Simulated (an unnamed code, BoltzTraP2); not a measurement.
# Band extrema and thermoelectric coefficients of CsCuI2 (invented, CuAu-ordered zincblende type)

How do electrons and holes move in CsCuI2 (invented, CuAu-ordered zincblende type)? Find the band edges, their curvature and the transport coefficients against doping.

Main program and level: unnamed code; DFT PBE, scalar-relativistic, plane waves, PAW.

Most raw output is cut from this account.

**1. Starting point**

The structure is tetragonal, space group P-4m2 (No. 115). Conventional cell: a = 5.324 Å, b = 5.324 Å, c = 7.529 Å, α = 90.00°, β = 90.00°, γ = 90.00°. Nearest to Cs lie 4 I at 3.26 Å. Nearest to Cu lie 4 I at 3.26 Å. Nearest to I lie 2 Cs at 3.26 Å and 2 Cu at 3.26 Å. Farther neighbours and most contacts between anions are not listed.

**2. A first look on a coarse mesh**

A cheap first run: it tells metal from semiconductor and sets the mesh and the occupations of what follows.

Input file input.yaml:

```yaml
crystal:
  lattice:
    - [5.32356, 0.0, 0.0]
    - [0.0, 5.32356, 0.0]
    - [0.0, 0.0, 7.52865]
  atoms:
    - { symbol: Cs, position: [0.0, 0.0, 0.0] }
    - { symbol: Cu, position: [0.5, 0.5, 0.5] }
    - { symbol: I, position: [0.0, 0.5, 0.25] }
    - { symbol: I, position: [0.5, 0.0, 0.75] }
kpoints:
  mp_grid: { grid: [4, 4, 4] }
hamiltonian:
  xc: pbe
scf:
  occupations: { method: gaussian, width: 0.1 }
output:
  forces: true
  stress: true
  eigenvalues: true
```

Started as:

```sh
$ dft run input.yaml --threads 2 --pin off --max-ram 5120MiB --backend cpu --events-out ev --progress --plain --runs-dir out
```

The job ended after 8.7 s (2 threads of Intel Xeon Platinum 8259CL at 2.50GHz (Skylake/Cascade Lake), shared host; peak memory 0.54 GiB).

A gap read on the k-mesh alone can miss the band edges.

This step gave:

```yaml
free_energy: -27322.6707 eV
pressure: 1.302 GPa
energy_per_atom: -6830.6677 eV
volume_per_atom: 53.34 Å³
vbm_k: 0, 0, -0.5
cbm_k: 0, 0, 0
gap_on_the_ground_state_mesh: 1.198 eV
direct_gap_on_the_ground_state_mesh: 1.261 eV
```

Force by atom:

| atom | x (eV/Å) | y (eV/Å) | z (eV/Å) | size |
| --- | --- | --- | --- | --- |
| Cs1 | 0.00 | 0.00 | 0.00 | 0.00 |
| Cu2 | 0.00 | 0.00 | 0.00 | 0.00 |
| I3 | 0.00 | 0.00 | 2.06 | 2.06 |
| I4 | 0.00 | 0.00 | -2.06 | 2.06 |

The cell starts compressed (1.3 GPa), and the mesh shows a gap of 1.20 eV.

**3. Rough relaxation**

The start is far from rest, so a rough relaxation on the coarse mesh comes first.

input.yaml: that of step 2 with these lines changed.

```diff
@@ -20 +20,6 @@
   eigenvalues: true
+relax:
+  adjacent_minimum: "off"
+  f_tol: 0.05
+  max_steps: 80
+  cell: { stress_tol: 0.5 }
```

Run time: 1.7 min. Hardware: 2 threads; peak memory 0.59 GiB; 3.3 min of CPU time.

The steps of the relaxation:

| step | energy less that of the first step (eV) | largest force component (eV/Å) | pressure (GPa) | volume (Å³) |
| --- | --- | --- | --- | --- |
| 1 | 0.0000 | 2.0591 | 1.30 | 213.36 |
| 2 | -0.7086 | 1.5156 | 0.00 | 216.49 |
| 3 | -1.2334 | 1.0865 | -0.67 | 213.63 |
| 4 | -1.6239 | 0.6407 | -0.89 | 207.21 |
| 5 | -1.8435 | 0.0700 | -0.40 | 196.32 |
| 6 | -1.8552 | 0.1078 | -0.02 | 191.90 |
| 7 | -1.8607 | 0.0742 | -0.04 | 191.79 |
| 8 | -1.8841 | 0.1309 | -0.04 | 188.21 |
| 9 | -1.8897 | 0.0680 | 0.02 | 187.25 |
| 10 | -1.8924 | 0.0065 | 0.00 | 186.98 |
| 11* | -1.8900 | 0.0060 | 0.00 | 186.98 |

Relaxation steps marked * repeat the geometry before them on a plane-wave basis chosen anew for their cell, so energy and pressure can jump there.

The run keeps the 8 symmetry operations that it works with, so distortions that break them were not tested.

| conventional cell, symmetrised | before | after | change |
| --- | --- | --- | --- |
| a (Å) | 5.324 | 4.791 | -10.0 % |
| b (Å) | 5.324 | 4.791 | -10.0 % |
| c (Å) | 7.529 | 8.146 | +8.2 % |
| volume (Å³/atom) | 53.34 | 46.74 | -12.4 % |

The atoms that moved most (Å, as changes of fractional coordinates times the final cell):

| atom | dx | dy | dz | length |
| --- | --- | --- | --- | --- |
| I3 | 0.000 | 0.000 | 0.761 | 0.761 |
| I4 | 0.000 | 0.000 | -0.761 | 0.761 |

The relaxed structure:

```xyz
4
Lattice="4.7909 0.0000 0.0000 0.0000 4.7909 0.0000 0.0000 0.0000 8.1462" Properties=species:S:1:pos:R:3 pbc="T T T"
Cs    0.0000    0.0000    0.0000
Cu    2.3955    2.3955    4.0731
I     0.0000    2.3955    2.7972
I     2.3955    0.0000    5.3490
```

This step gave:

```yaml
free_energy: -27324.5607 eV
pressure: 0.003498 GPa
energy_per_atom: -6831.1402 eV
volume_per_atom: 46.74 Å³
gap_on_the_ground_state_mesh: 1.338 eV
direct_gap_on_the_ground_state_mesh: 1.375 eV
```

The relaxation ends with a largest force component of 0.0060 eV/Å and a pressure of 0.00 GPa.

**4. Relaxing the structure**

Gaps and masses hang on the geometry, which is therefore relaxed at this level first.

Input file input.yaml:

```yaml
crystal:
  lattice:
    - [4.7909045838, 0.0, 0.0]
    - [0.0, 4.7909045838, 0.0]
    - [0.0, 0.0, 8.146159943]
  atoms:
    - { symbol: Cs, position: [0.0, 0.0, 0.0] }
    - { symbol: Cu, position: [0.5, 0.5, 0.5] }
    - { symbol: I, position: [0.0, 0.5, 0.3433756844] }
    - { symbol: I, position: [0.5, 0.0, 0.6566243156] }
kpoints:
  mp_grid: { grid: [6, 6, 4] }
hamiltonian:
  xc: pbe
scf:
  occupations: { method: gaussian, width: 0.02 }
output:
  forces: true
  stress: true
  eigenvalues: true
  write_density: true
  write_potential: true
  elf: true
  volumetric_format: npy
relax:
  adjacent_minimum: "off"
  f_tol: 0.005
  max_steps: 80
  cell: { stress_tol: 0.05 }
```

It took 60 s on 2 threads; peak memory 0.63 GiB; 1.9 min of CPU time.

The steps of the relaxation:

| step | energy less that of the first step (eV) | largest force component (eV/Å) | pressure (GPa) | volume (Å³) |
| --- | --- | --- | --- | --- |
| 1 | 0.0000 | 0.0033 | -0.01 | 186.98 |
| 2 | -0.0002 | 0.0016 | -0.01 | 186.83 |
| 3 | -0.0007 | 0.0041 | -0.01 | 186.24 |
| 4* | -0.0006 | 0.0041 | -0.01 | 186.24 |

Relaxation steps marked * repeat the geometry before them on a plane-wave basis chosen anew for their cell, so energy and pressure can jump there.

The run keeps the 8 symmetry operations that it works with, so distortions that break them were not tested.

| conventional cell, symmetrised | before | after | change |
| --- | --- | --- | --- |
| a (Å) | 4.791 | 4.761 | -0.6 % |
| b (Å) | 4.791 | 4.761 | -0.6 % |
| c (Å) | 8.146 | 8.217 | +0.9 % |
| volume (Å³/atom) | 46.74 | 46.56 | -0.4 % |

The relaxed structure:

```xyz
4
Lattice="4.7608 0.0000 0.0000 0.0000 4.7608 0.0000 0.0000 0.0000 8.2171" Properties=species:S:1:pos:R:3 pbc="T T T"
Cs    0.0000    0.0000    0.0000
Cu    2.3804    2.3804    4.1086
I     0.0000    2.3804    2.8126
I     2.3804    0.0000    5.4045
```

Numbers from this step:

- free energy: -27324.5680 eV
- pressure: -0.008767 GPa
- energy per atom: -6831.1420 eV
- volume per atom: 46.56 Å³
- VBM k: 0.1667, 0.1667, 0
- gap on the ground-state mesh: 1.313 eV
- direct gap on the ground-state mesh: 1.364 eV

ELF in the ac plane at fractional y = 0.000, with atoms of Cs and I within 0.2 Å of it. It is the smooth field of the valence electrons, not physical close to the nuclei.

Values, 24 rows by 14 columns, each cell a mean:
```
0.12 0.47 0.84 0.84 0.50 0.12 0.02 0.02 0.04 0.24 0.70 0.87 0.74 0.27
0.69 0.81 0.86 0.69 0.25 0.07 0.09 0.13 0.07 0.10 0.44 0.80 0.86 0.76
0.88 0.85 0.71 0.34 0.11 0.17 0.37 0.46 0.28 0.12 0.16 0.51 0.79 0.87
0.70 0.56 0.28 0.11 0.23 0.52 0.71 0.75 0.66 0.40 0.14 0.15 0.39 0.64
0.16 0.10 0.09 0.29 0.64 0.77 0.76 0.75 0.77 0.75 0.51 0.17 0.08 0.13
0.03 0.07 0.28 0.66 0.77 0.71 0.63 0.61 0.66 0.74 0.77 0.50 0.16 0.04
0.02 0.16 0.56 0.80 0.73 0.60 0.41 0.35 0.49 0.66 0.78 0.74 0.39 0.07
0.03 0.24 0.67 0.80 0.69 0.48 0.23 0.35 0.30 0.59 0.75 0.79 0.52 0.10
0.03 0.23 0.65 0.79 0.68 0.49 0.23 0.29 0.32 0.59 0.74 0.77 0.50 0.09
0.02 0.16 0.53 0.76 0.71 0.60 0.45 0.39 0.51 0.65 0.75 0.70 0.38 0.06
0.01 0.07 0.32 0.63 0.73 0.68 0.63 0.61 0.65 0.70 0.72 0.51 0.20 0.03
0.01 0.02 0.11 0.36 0.61 0.70 0.71 0.70 0.71 0.68 0.52 0.23 0.06 0.01
0.01 0.01 0.02 0.09 0.27 0.45 0.55 0.57 0.52 0.38 0.18 0.05 0.01 0.01
0.01 0.01 0.01 0.02 0.06 0.15 0.23 0.25 0.20 0.11 0.04 0.01 0.01 0.01
0.02 0.01 0.01 0.01 0.01 0.03 0.05 0.06 0.04 0.02 0.01 0.01 0.01 0.01
0.02 0.02 0.01 0.01 0.01 0.01 0.01 0.01 0.01 0.01 0.01 0.01 0.01 0.02
0.02 0.02 0.01 0.01 0.01 0.00 0.00 0.00 0.00 0.00 0.01 0.01 0.01 0.02
0.02 0.02 0.01 0.01 0.01 0.00 0.00 0.00 0.00 0.00 0.01 0.01 0.01 0.02
0.08 0.06 0.04 0.02 0.01 0.00 0.00 0.00 0.00 0.00 0.01 0.03 0.05 0.07
0.46 0.40 0.28 0.13 0.04 0.01 0.00 0.00 0.00 0.02 0.07 0.19 0.34 0.44
0.86 0.83 0.75 0.56 0.26 0.06 0.01 0.00 0.02 0.12 0.39 0.65 0.79 0.85
0.83 0.87 0.88 0.79 0.53 0.17 0.01 0.00 0.05 0.31 0.67 0.85 0.89 0.86
0.35 0.66 0.88 0.87 0.66 0.25 0.02 0.00 0.07 0.42 0.78 0.89 0.82 0.51
0.02 0.33 0.82 0.87 0.65 0.22 0.02 0.01 0.06 0.39 0.79 0.88 0.68 0.12
```
Columns run along a (4.8 Å), rows up along c (8.2 Å). Atoms in or near the plane, at fractional coordinates: Cs at (0.00, 0.00), I at (0.50, 0.66).

Valence density in the ac plane at fractional y = 0.000, with atoms of Cs and I within 0.2 Å of it. It is the smooth field of the valence electrons, not physical close to the nuclei.

Values in e/Å³, 24 rows by 14 columns, each cell a mean:
```
 0  1  1  1  0  0  0  0  0  0  0  1  1  1
 1  1  1  0  0  0  0  0  0  0  0  1  1  1
 1  1  0  0  0  0  0  0  0  0  0  0  0  1
 0  0  0  0  0  0  0  0  0  0  0  0  0  0
 0  0  0  0  0  0  0  0  0  0  0  0  0  0
 0  0  0  0  0  1  1  1  1  1  0  0  0  0
 0  0  0  0  1  2  5  7  3  1  0  0  0  0
 0  0  0  0  1  4 13 16  9  2  1  0  0  0
 0  0  0  0  1  4 12 15  8  2  1  0  0  0
 0  0  0  0  1  1  4  6  3  1  0  0  0  0
 0  0  0  0  0  1  1  1  1  0  0  0  0  0
 0  0  0  0  0  0  0  0  0  0  0  0  0  0
 0  0  0  0  0  0  0  0  0  0  0  0  0  0
 0  0  0  0  0  0  0  0  0  0  0  0  0  0
 0  0  0  0  0  0  0  0  0  0  0  0  0  0
 0  0  0  0  0  0  0  0  0  0  0  0  0  0
 0  0  0  0  0  0  0  0  0  0  0  0  0  0
 0  0  0  0  0  0  0  0  0  0  0  0  0  0
 0  0  0  0  0  0  0  0  0  0  0  0  0  0
 0  0  0  0  0  0  0  0  0  0  0  0  0  0
 1  0  0  0  0  0  0  0  0  0  0  0  0  1
 1  1  1  0  0  0  0  0  0  0  0  0  1  1
 1  1  1  0  0  0  0  0  0  0  0  1  1  1
 0  1  1  1  0  0  0  0  0  0  0  1  1  0
```
Columns run along a (4.8 Å), rows up along c (8.2 Å). Atoms in or near the plane, at fractional coordinates: Cs at (0.00, 0.00), I at (0.50, 0.66).

Electrostatic potential energy in the ac plane at fractional y = 0.000, with atoms of Cs and I within 0.2 Å of it. With pseudopotentials it is smooth inside the atoms' cores, unlike the true potential.

Ten even steps from '_' (-21 eV) to '@' (10 eV), each cell a mean:
```
..____==##%%%%%%%%%%**::____
____..**%%%%@@@@%%%%##==____
..::++##%%@@@@@@@@%%%%**==::
**####%%%%%%%%%%%%%%%%%%##**
%%%%%%@@%%##****##%%%%@@%%%%
@@@@@@%%##==::::--++%%@@@@@@
@@@@@@%%==::++**--::**%%@@@@
@@@@@@##--==@@@@##::++%%@@@@
@@@@@@%%----@@@@##::++%%@@@@
@@@@@@%%++::==++----##@@@@@@
@@@@@@@@##==::::--**%%@@@@@@
@@@@@@@@@@%%##**##%%@@@@@@@@
@@@@@@@@@@@@@@@@@@@@@@@@@@@@
@@@@@@@@@@@@@@@@@@@@@@@@@@@@
@@@@@@@@@@@@@@@@@@@@@@@@@@@@
@@@@@@@@@@@@@@@@@@@@@@@@@@@@
@@@@@@@@@@@@@@@@@@@@@@@@@@@@
@@@@@@@@@@@@@@@@@@@@@@@@@@@@
%%%%@@@@@@@@@@@@@@@@@@@@@@%%
##%%%%%%@@@@@@@@@@@@%%%%%%##
--++**%%%%%%@@@@%%%%%%##**==
____--**%%%%%%%%%%%%##++..__
______==##%%%%%%%%%%**::____
..____--##%%%%%%%%%%**..__..
```
Columns run along a (4.8 Å; values clipped at the 3rd and 97th percentile), rows up along c (8.2 Å). Atoms in or near the plane, at fractional coordinates: Cs at (0.00, 0.00), I at (0.50, 0.66).

**5. Tight relaxation**

The runs that follow take small differences, which need a base closer to rest than an ordinary relaxation gives.

Input file input.yaml:

```yaml
crystal:
  lattice:
    - [4.7607625705, 0.0, 0.0]
    - [0.0, 4.7607625705, 0.0]
    - [0.0, 0.0, 8.2171001947]
  atoms:
    - { symbol: Cs, position: [0.0, 0.0, 0.0] }
    - { symbol: Cu, position: [0.5, 0.5, 0.5] }
    - { symbol: I, position: [0.0, 0.5, 0.3422902256] }
    - { symbol: I, position: [0.5, 0.0, 0.6577097744] }
kpoints:
  mp_grid: { grid: [6, 6, 4] }
hamiltonian:
  xc: pbe
scf:
  occupations: { method: fixed }
output:
  forces: true
  stress: true
  eigenvalues: true
relax:
  adjacent_minimum: "off"
  f_tol: 0.001
  max_steps: 60
  cell: { stress_tol: 0.01 }
```

Elapsed: 43 s, on 2 threads; peak memory 0.6 GiB; 84 s of CPU time.

Little changed from the start: no atom moved by 0.005 Å and no cell edge by 0.1 %.

Numbers from this step:

```
pressure                     : -0.001169 GPa
volume per atom              : 46.55 Å³
gap on the ground-state mesh : 1.312 eV
```

**6. Band mesh and path**

Transport needs the bands over the whole zone. They are solved at fixed density on 12×12×8 points, with empty bands.

Input file input.yaml:

```yaml
crystal:
  lattice:
    - [4.7606899154, 0.0, 0.0]
    - [0.0, 4.7606899154, 0.0]
    - [0.0, 0.0, 8.2149608514]
  atoms:
    - { symbol: Cs, position: [0.0, 0.0, 0.0] }
    - { symbol: Cu, position: [0.5, 0.5, 0.5] }
    - { symbol: I, position: [0.0, 0.5, 0.3424236186] }
    - { symbol: I, position: [0.5, 0.0, 0.6575763814] }
kpoints:
  mp_grid: { grid: [6, 6, 4] }
  band_path:
    path:
      - [[0.0, 0.0, 0.0], [0.0, 0.5, 0.0], [0.5, 0.5, 0.0], [0.0, 0.0, 0.0], [0.0, 0.0, 0.5], [0.0, 0.5, 0.5], [0.5, 0.5, 0.5], [0.0, 0.0, 0.5]]
      - [[0.0, 0.5, 0.0], [0.0, 0.5, 0.5]]
      - [[0.5, 0.5, 0.0], [0.5, 0.5, 0.5]]
    npoints: 8
hamiltonian:
  xc: pbe
scf:
  occupations: { method: gaussian, width: 0.01 }
  n_extra_bands: 10
output:
  eigenvalues: true
  boltztrap: { nscf_kmesh: [12, 12, 8] }
checkpoint:
  read: start.run
  write: ck
  compress: false
  write_wavefunctions: false
  write_every: 100000
```

The job ended after 60 s (2 threads; peak memory 0.85 GiB).

This step gave:

```
gap on the ground-state mesh : 1.313 eV
```

Electronic bands along the path, in eV, zero at the Fermi level of the run; v1 is the highest filled band, c1 the lowest empty one:

| point | v4 | v3 | v2 | v1 | c1 | c2 | c3 | c4 |
| --- | --- | --- | --- | --- | --- | --- | --- | --- |
| Γ | -1.50 | -0.71 | -0.71 | -0.71 | 0.66 | 2.10 | 2.81 | 3.37 |
| halfway | -1.44 | -1.16 | -0.79 | -0.69 | 1.46 | 2.60 | 3.06 | 4.09 |
| X | -1.37 | -1.18 | -0.96 | -0.77 | 1.96 | 2.56 | 3.41 | 4.26 |
| halfway | -1.47 | -1.38 | -1.23 | -0.96 | 2.27 | 3.05 | 3.57 | 3.80 |
| M | -1.61 | -1.61 | -1.23 | -1.22 | 1.77 | 3.42 | 3.42 | 4.98 |
| halfway | -1.45 | -1.26 | -1.12 | -0.79 | 2.28 | 2.96 | 3.29 | 3.88 |
| Γ | -1.50 | -0.71 | -0.71 | -0.71 | 0.66 | 2.10 | 2.81 | 3.37 |
| halfway | -1.50 | -0.80 | -0.69 | -0.69 | 0.99 | 2.28 | 2.48 | 3.47 |
| Z | -1.50 | -0.86 | -0.66 | -0.66 | 1.64 | 1.77 | 2.89 | 2.90 |
| halfway | -1.44 | -1.10 | -0.76 | -0.75 | 1.81 | 2.36 | 3.09 | 3.65 |
| R | -1.33 | -1.17 | -0.95 | -0.83 | 1.85 | 2.71 | 3.83 | 3.93 |
| halfway | -1.50 | -1.38 | -1.16 | -1.02 | 2.56 | 3.13 | 3.43 | 3.76 |
| A | -1.61 | -1.61 | -1.26 | -1.16 | 2.35 | 2.97 | 2.97 | 3.79 |
| halfway | -1.44 | -1.25 | -1.04 | -0.85 | 2.38 | 3.20 | 3.23 | 3.79 |
| Z | -1.50 | -0.86 | -0.66 | -0.66 | 1.64 | 1.77 | 2.89 | 2.90 |
| jump to X | -1.37 | -1.18 | -0.96 | -0.77 | 1.96 | 2.56 | 3.41 | 4.26 |
| halfway | -1.35 | -1.17 | -0.96 | -0.80 | 1.90 | 2.63 | 3.61 | 4.06 |
| R | -1.33 | -1.17 | -0.95 | -0.83 | 1.85 | 2.71 | 3.83 | 3.93 |
| jump to M | -1.61 | -1.61 | -1.23 | -1.22 | 1.77 | 3.42 | 3.42 | 4.98 |
| halfway | -1.61 | -1.61 | -1.24 | -1.19 | 2.01 | 3.17 | 3.17 | 4.37 |
| A | -1.61 | -1.61 | -1.26 | -1.16 | 2.35 | 2.97 | 2.97 | 3.79 |

On this path the gap is indirect, 1.28 eV, with the valence top between M and Γ and the conduction bottom at Γ. The least direct gap is 1.36 eV.

**7. Locating the extrema**

An extremum need not lie on a mesh point. Small steps around each candidate give slope and curvature, and a Newton step moves towards the true extremum.

input.yaml, the sections that differ from step 6:

```yaml
kpoints:
  mp_grid: { grid: [6, 6, 4] }
output:
  eigenvalues: true
  eigenstates:
    kpoints:
      - [0.083333333, 0.083333333, 0.0]
      - [0.119552997, 0.083333333, 0.0]
      - [0.083333333, 0.119552997, 0.0]
      - [0.083333333, 0.083333333, 0.0625]
      - [0.108944503, 0.108944503, 0.0]
      - [0.108944503, 0.057722163, 0.0]
      - [0.108944503, 0.083333333, 0.044194174]
      - [0.108944503, 0.083333333, -0.044194174]
      - [0.083333333, 0.108944503, 0.044194174]
      - [0.083333333, 0.108944503, -0.044194174]
      - [0.04711367, 0.083333333, 0.0]
      - [0.083333333, 0.04711367, 0.0]
      - [0.083333333, 0.083333333, -0.0625]
      - [0.057722163, 0.057722163, 0.0]
      - [0.057722163, 0.108944503, 0.0]
      - [0.057722163, 0.083333333, -0.044194174]
      - [0.057722163, 0.083333333, 0.044194174]
      - [0.083333333, 0.057722163, -0.044194174]
      - [0.083333333, 0.057722163, 0.044194174]
# crystal, hamiltonian, scf, checkpoint: as in step 6
```

Wall time 15 s (2 threads); peak memory 0.56 GiB.

**8. Search between mesh points**

input.yaml, the sections that differ from step 7:

```yaml
output:
  eigenvalues: true
  eigenstates:
    kpoints:
      - [0.103788663, 0.103788663, 0.0]
      - [0.115861884, 0.103788663, 0.0]
      - [0.103788663, 0.115861884, 0.0]
      - [0.103788663, 0.103788663, 0.020833333]
      - [0.112325719, 0.112325719, 0.0]
      - [0.112325719, 0.095251606, 0.0]
      - [0.112325719, 0.103788663, 0.014731391]
      - [0.112325719, 0.103788663, -0.014731391]
      - [0.103788663, 0.112325719, 0.014731391]
      - [0.103788663, 0.112325719, -0.014731391]
      - [0.091715441, 0.103788663, 0.0]
      - [0.103788663, 0.091715441, 0.0]
      - [0.103788663, 0.103788663, -0.020833333]
      - [0.095251606, 0.095251606, 0.0]
      - [0.095251606, 0.112325719, 0.0]
      - [0.095251606, 0.103788663, -0.014731391]
      - [0.095251606, 0.103788663, 0.014731391]
      - [0.103788663, 0.095251606, -0.014731391]
      - [0.103788663, 0.095251606, 0.014731391]
# crystal, kpoints, hamiltonian, scf, checkpoint: as in step 7
```

The job ended after 15 s (2 threads; peak memory 0.56 GiB).

(Continued in part 2 of 2.)

[Launcher and loader lines and one remark on files are left out of these logs.]

[Logs are printed without paths, hosts, clocks, repeated set-up lines and the standing remarks that a program may print on its own settings, such as how far it seeks lower states.]

[Hosts, paths, dates, database ids (printed as entryN), source tags and the programs' standing remarks are cut or masked in the printed files.]
